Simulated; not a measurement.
# Changing one interface of TiC/SiC/NbC, part 6 of 7

What does a monolayer at the interface do to tunnelling in TiC/SiC/NbC? The lower electrode is TiC rock salt(111), the upper one NbC rock salt(111); the barrier is SiC wurtzite(0001) (whole bilayers). In the first transport cell, after relaxation, the nearest pair of electrode and barrier is Ti–C at 2.09 Å, along the normal, at the lower face and C–Si at 1.87 Å, along the normal, at the upper one. Added layers are forced onto the same net, whatever their own spacing. All share a net of side 3.076 Å, which strains the lower electrode by +0.5 %, the upper one by -3.3 % and the barrier by -0.4 %, against typed lattice constants near PBE's. The first steps treat the bulk electrodes alone.

PBE DFT, plane waves, PAW files (the session's first sound run).

So far, transmission at the Fermi level (a spin, zone mean): step 5 (T(E) of the junction, inserted clean, atomic planes in the barrier 8) 2.5e-4; step 6 (conductance on a fine mesh, inserted clean, atomic planes in the barrier 8) 2.6e-4; step 8 (transmission over a wide range of energy, inserted 2 monolayer of W at the left …) 6.8e-4; step 9 (conductance on a fine mesh, inserted 2 monolayer of W at the left face, gap …) 8.7e-4.

## Step 10: Relaxation, 17 atoms, inserted 1 monolayer of La at the left face

This step: PBE DFT, plane waves, PAW files.

System of this step: TiC/1 monolayer of La/SiC/NbC. The cell holds 17 atoms: 8 C, 2 Ti, 1 La, 4 Si and 2 Nb. Its edges and angles: a = 3.076 Å, b = 3.076 Å, c = 40.049 Å, α = 90.0°, β = 90.0°, γ = 120.0°. Vacuum lies along c.

The new interface needs a relaxation of its own, since bond lengths at the faces set the dipole and the overlap. A short slab in vacuum serves: only the barrier and the layers next to it are taken over, and later cells can add or drop layers in the barrier's middle. The dipole correction removes the field that unlike faces would set up across the vacuum.

input.yaml

```yaml
crystal:
  lattice:
    - [3.076, 0.0, 0.0]
    - [-1.538, 2.663894142, 0.0]
    - [0.0, 0.0, 40.0490847006]
  atoms:
    - { symbol: C, position: [0.0, 0.0, 0.1997548773] }
    - { symbol: Ti, position: [0.33333333, 0.66666667, 0.2308641387] }
    - { symbol: C, position: [0.66666667, 0.33333333, 0.2619734002] }
    - { symbol: Ti, position: [0.0, 0.0, 0.2930826616] }
    - { symbol: La, position: [0.33333333, 0.66666667, 0.3747002939] }
    - { symbol: C, position: [0.33333333, 0.66666667, 0.4466120498] }
    - { symbol: Si, position: [0.66666667, 0.33333333, 0.4622325763] }
    - { symbol: C, position: [0.66666667, 0.33333333, 0.5101101253] }
    - { symbol: Si, position: [0.33333333, 0.66666667, 0.5257306519] }
    - { symbol: C, position: [0.33333333, 0.66666667, 0.5736082008] }
    - { symbol: Si, position: [0.66666667, 0.33333333, 0.5892287274] }
    - { symbol: C, position: [0.66666667, 0.33333333, 0.6371062764] }
    - { symbol: Si, position: [0.33333333, 0.66666667, 0.652726803] }
    - { symbol: C, position: [0.33333333, 0.66666667, 0.7006679735] }
    - { symbol: Nb, position: [0.66666667, 0.33333333, 0.7338603566] }
    - { symbol: C, position: [0.0, 0.0, 0.7670527396] }
    - { symbol: Nb, position: [0.33333333, 0.66666667, 0.8002451227] }
kpoints:
  mp_grid: { grid: [8, 8, 1] }
scf:
  occupations: { method: fermi_dirac, width: 0.1 }
  max_iter: 150
hamiltonian:
  xc: pbe
efield:
  axis: 3
  dipole_correction: true
relax:
  f_tol: 0.04
  max_steps: 60
output:
  forces: true
```

Started as:

```console
$ dft run input.yaml --threads 4 --pin off --max-ram 12288MiB --backend cpu --events-out ev --progress --plain --runs-dir out
```

Numbers of over 12 decimals in the logs are rounded to 6 here.

Log:

```text
[...]
Crystal: 17 atoms, lattice volume = 328.168 Å³
Basis set: ecut = 420 eV, 6385 PW (Γ), exchange–correlation on 48×48×540 points (8 copies of the dense FFT grid, shifted against one another)
Bands: 72, of which v1, the nominal top of the filled ones, is band 55 counted from 1 (54 counted from 0)
Symmetry: 6 space group operations
[...]
- { symbol: Si, position: [0.666667, 0.333333, 0.584611] }
    - { symbol: C, position: [0.666667, 0.333333, 0.632136] }
    - { symbol: Si, position: [0.333333, 0.666667, 0.648315] }
    - { symbol: C, position: [0.333333, 0.666667, 0.694924] }
    - { symbol: Nb, position: [0.666667, 0.333333, 0.724830] }
    - { symbol: C, position: [2.2229311430953787e-17, 3.918434203646398e-17, 0.759798] }
    - { symbol: Nb, position: [0.333333, 0.666667, 0.789015] }
[key lines of the parts left out:]
SCF converged after 4 iterations
Free energy (F): -24902.774646 eV
Fermi energy:    5.665544 eV
Dipole field:    D = 0.049644 V/Å  (p = 0.090032 e·Å, saw-weighted, corrected)
Work function:   Φ+ = 4.5906 eV   Φ− = 6.5789 eV
```

Elapsed: 46 s, on 4 threads of Arm Neoverse V2, shared host; peak memory 0.96 GiB; 2.9 min of CPU time.

The steps of the relaxation:

```csv
step,energy less that of the first step (eV),largest force component (eV/Å)
1,0.0000,1.8493
2,-0.4624,1.3050
3,-0.7481,0.8328
4,-0.9106,0.4519
5,-0.9617,0.4826
6,-0.9998,0.1427
7,-0.9999,0.2524
8,-1.0047,0.0112
9,-1.0047,0.0112
```

The run keeps the 6 symmetry operations that it works with, so distortions that break them were not tested.

The atoms that moved most (Å):

```csv
atom,dx,dy,dz,length
C1,0.000,0.000,0.871,0.871
C3,0.000,0.000,0.771,0.771
Ti2,0.000,0.000,0.481,0.481
Ti4,0.000,0.000,0.456,0.456
Nb17,0.000,0.000,-0.450,0.450
Nb15,0.000,0.000,-0.362,0.362
C16,0.000,0.000,-0.291,0.291
La5,0.000,0.000,0.234,0.234
```

The largest force component on a free atom ends at 0.011 eV/Å. At one or more of this run's solves the program warned of density in the dipole ramp over its bound, where dipole, forces and levels can be off.

## Step 11: Transmission over a wide range of energy, inserted 1 monolayer of La at the left face, gap between the electrodes 15.64 Å

This step: PBE DFT, plane waves, PAW files; ballistic transmission by layer matching between semi-infinite leads.

System of this step: TiC/1 monolayer of La/SiC/NbC. The cell holds 39 atoms: 8 Ti, 19 C, 1 La, 4 Si and 7 Nb. Cell: a = 3.076 Å, b = 3.076 Å, c = 65.195 Å, α = 90.0°, β = 90.0°, γ = 120.0°. Regions: left electrode, 15 atoms (8 Ti and 7 C); barrier, 9 atoms (1 La, 4 C and 4 Si); right electrode, 15 atoms (8 C and 7 Nb). Vacuum lies along c.

A wide window again for the changed junction, to set beside the clean one.

input.yaml

```yaml
crystal:
  lattice:
    - [3.076, 0.0, 0.0]
    - [-1.538, 2.663894142, 0.0]
    - [0.0, 0.0, 65.1951164253]
  atoms:
    - { symbol: Ti, position: [0.33333333, 0.66666667, 0.1073700054] }
    - { symbol: C, position: [0.66666667, 0.33333333, 0.126513103] }
    - { symbol: Ti, position: [0.0, 0.0, 0.1456562007] }
    - { symbol: C, position: [0.33333333, 0.66666667, 0.1647992984] }
    - { symbol: Ti, position: [0.66666667, 0.33333333, 0.1839423961] }
    - { symbol: C, position: [0.0, 0.0, 0.2030854937] }
    - { symbol: Ti, position: [0.33333333, 0.66666667, 0.2222285914] }
    - { symbol: C, position: [0.66666667, 0.33333333, 0.2413716891] }
    - { symbol: Ti, position: [0.0, 0.0, 0.2605147868] }
    - { symbol: C, position: [0.33333333, 0.66666667, 0.2796578844] }
    - { symbol: Ti, position: [0.66666667, 0.33333333, 0.2988009821] }
    - { symbol: C, position: [0.0, 0.0, 0.3179440798] }
    - { symbol: Ti, position: [0.33333333, 0.66666667, 0.3370871775] }
    - { symbol: C, position: [0.66666667, 0.33333333, 0.3562302751] }
    - { symbol: Ti, position: [0.0, 0.0, 0.3705183959] }
    - { symbol: La, position: [0.33333333, 0.66666667, 0.4172443909] }
    - { symbol: C, position: [0.33333333, 0.66666667, 0.4555827991] }
    - { symbol: Si, position: [0.66666667, 0.33333333, 0.4642990415] }
    - { symbol: C, position: [0.66666667, 0.33333333, 0.4940773888] }
    - { symbol: Si, position: [0.33333333, 0.66666667, 0.5035010383] }
    - { symbol: C, position: [0.33333333, 0.66666667, 0.5328190387] }
    - { symbol: Si, position: [0.66666667, 0.33333333, 0.5426063651] }
    - { symbol: C, position: [0.66666667, 0.33333333, 0.5718004798] }
    - { symbol: Si, position: [0.33333333, 0.66666667, 0.5817390371] }
    - { symbol: C, position: [0.33333333, 0.66666667, 0.6103708038] }
    - { symbol: Nb, position: [0.66666667, 0.33333333, 0.628742188] }
    - { symbol: C, position: [0.0, 0.0, 0.6490412501] }
    - { symbol: Nb, position: [0.33333333, 0.66666667, 0.6693403121] }
    - { symbol: C, position: [0.66666667, 0.33333333, 0.6896393742] }
    - { symbol: Nb, position: [0.0, 0.0, 0.7099384362] }
    - { symbol: C, position: [0.33333333, 0.66666667, 0.7302374983] }
    - { symbol: Nb, position: [0.66666667, 0.33333333, 0.7505365603] }
    - { symbol: C, position: [0.0, 0.0, 0.7708356224] }
    - { symbol: Nb, position: [0.33333333, 0.66666667, 0.7911346844] }
    - { symbol: C, position: [0.66666667, 0.33333333, 0.8114337465] }
    - { symbol: Nb, position: [0.0, 0.0, 0.8317328085] }
    - { symbol: C, position: [0.33333333, 0.66666667, 0.8520318705] }
    - { symbol: Nb, position: [0.66666667, 0.33333333, 0.8723309326] }
    - { symbol: C, position: [0.0, 0.0, 0.8926299946] }
kpoints:
  mp_grid: { grid: [12, 12, 1] }
scf:
  occupations: { method: fermi_dirac, width: 0.1 }
  max_iter: 150
hamiltonian:
  xc: pbe
output:
  transmission:
    kmesh: [12, 12]
    e_range: [-2, 3]
    de: 0.1
    leads: [[6, 8], [31, 33]]
  dos: { projected: true, e_range: [-6, 5], de: 0.05 }
  write_potential: true
  write_density: true
  volumetric_format: npy
```

Log:

```text
La: projections on atomic orbitals take those of the free atom [Kr 4d10] 4f0 5s2 5p6 5d1 6s2, of charge +0.00 (hamiltonian.pseudopotentials.projection_atoms); the dataset's partial waves leave at most 1.9e-5 of an orbital's norm unspanned inside its sphere
[...]
Crystal: 39 atoms, lattice volume = 534.218 Å³
Basis set: ecut = 420 eV, 10393 PW (Γ)
[...]
--- Transmission ---
  basis      : 73 plane waves across, 61 finite elements along
  points     : 19, standing for a mesh of 12 x 12
[...]
channels       : 2.708333e-1 a spin
[...]
slowest decay  : 0.0260 /Å at (0.1667, 0.0000)
[...]
channels       : 1.250000e0 a spin
[...]
slowest decay  : 0.3710 /Å at (0.3333, 0.3333)
  junction   : crystal 0 to crystal 1, 16.89 to 49.06 Å
    transmission   : 7.195045e-3 a spin
[...]
[key lines of the parts left out:]
SCF converged after 14 iterations
Free energy (F): -65437.324055 eV
Fermi energy:    11.140873 eV
```

Elapsed: 3.2 min, on 4 threads; peak memory 3.6 GiB; 12 min of CPU time.

At the Fermi level the transmission is 0.0072, as a zone mean for one spin on this coarse mesh. In the worse lead the potential repeats within 55 meV, which the program flags as too much for a lead, so G carries that doubt.

## Step 12: Conductance on a fine mesh, inserted 1 monolayer of La at the left face, gap between the electrodes 15.64 Å

The conductance of the changed junction, on the mesh and energies of the first conductance run.

input.yaml, as its differences from that of step 11:

```diff
@@ -54,9 +54,5 @@
   transmission:
-    kmesh: [12, 12]
-    e_range: [-2, 3]
-    de: 0.1
+    kmesh: [30, 30]
+    e_range: [-0.26, 0.27]
+    de: 0.0375
     leads: [[6, 8], [31, 33]]
-  dos: { projected: true, e_range: [-6, 5], de: 0.05 }
-  write_potential: true
-  write_density: true
-  volumetric_format: npy
```

Log:

```text
[...]
Crystal: 39 atoms, lattice volume = 534.218 Å³
Basis set: ecut = 420 eV, 10393 PW (Γ)
Bands: 184, of which v1, the nominal top of the filled ones, is band 145 counted from 1 (144 counted from 0)
Symmetry: 6 space group operations
[...]
k-points: 19 of 144 (time reversal used)
[...]
channels       : 3.366667e-1 a spin
[...]
slowest decay  : 0.0092 /Å at (0.4667, 0.0333)
[...]
filled         : 2.8 meV under the level at which it is neutral
    channels       : 1.120000e0 a spin
[...]
slowest decay  : 0.0574 /Å at (0.3667, 0.2667)
  junction   : crystal 0 to crystal 1, 16.89 to 49.06 Å
    transmission   : 9.337244e-3 a spin
[...]
resistance     : 9.6190e-2 Ω µm² beyond half of each lead's own
[key lines of the parts left out:]
SCF converged after 14 iterations
Free energy (F): -65437.324055 eV
Fermi energy:    11.140873 eV
```

Elapsed: 3.1 min, on 4 threads; peak memory 3 GiB.

G = 1.0e13 S/m² (1/G = 0.0982 Ω µm²), 40 times the clean junction. The largest error estimate is 109 %, from the leads' potential steps. In the worse lead the potential repeats within 55 meV, which the program flags as too much for a lead, so G carries that doubt.

## Step 13: The runs side by side

This step: Conductance with and without an inserted layer.

No new run: the results side by side.

Ladder, by row:

```csv
level,run,G (S/m²),resistance beyond half of each lead's own (Ω µm²),core seconds
clean,converged,2.53e11,3.949,658.4
2 monolayer of W at the left face,converged,8.65e11,1.155,722.9
1 monolayer of La at the left face,converged,1.02e13,0.09619,702.5
```

(Part 6 of 7 ends here.)

[Logs are printed without paths, hosts, clocks, repeated set-up lines and the standing remarks that a program may print on its own settings, such as how far it seeks lower states.]

[Hosts, paths, dates, database ids (printed as entryN), source tags and the programs' standing remarks are cut or masked in the printed files.]
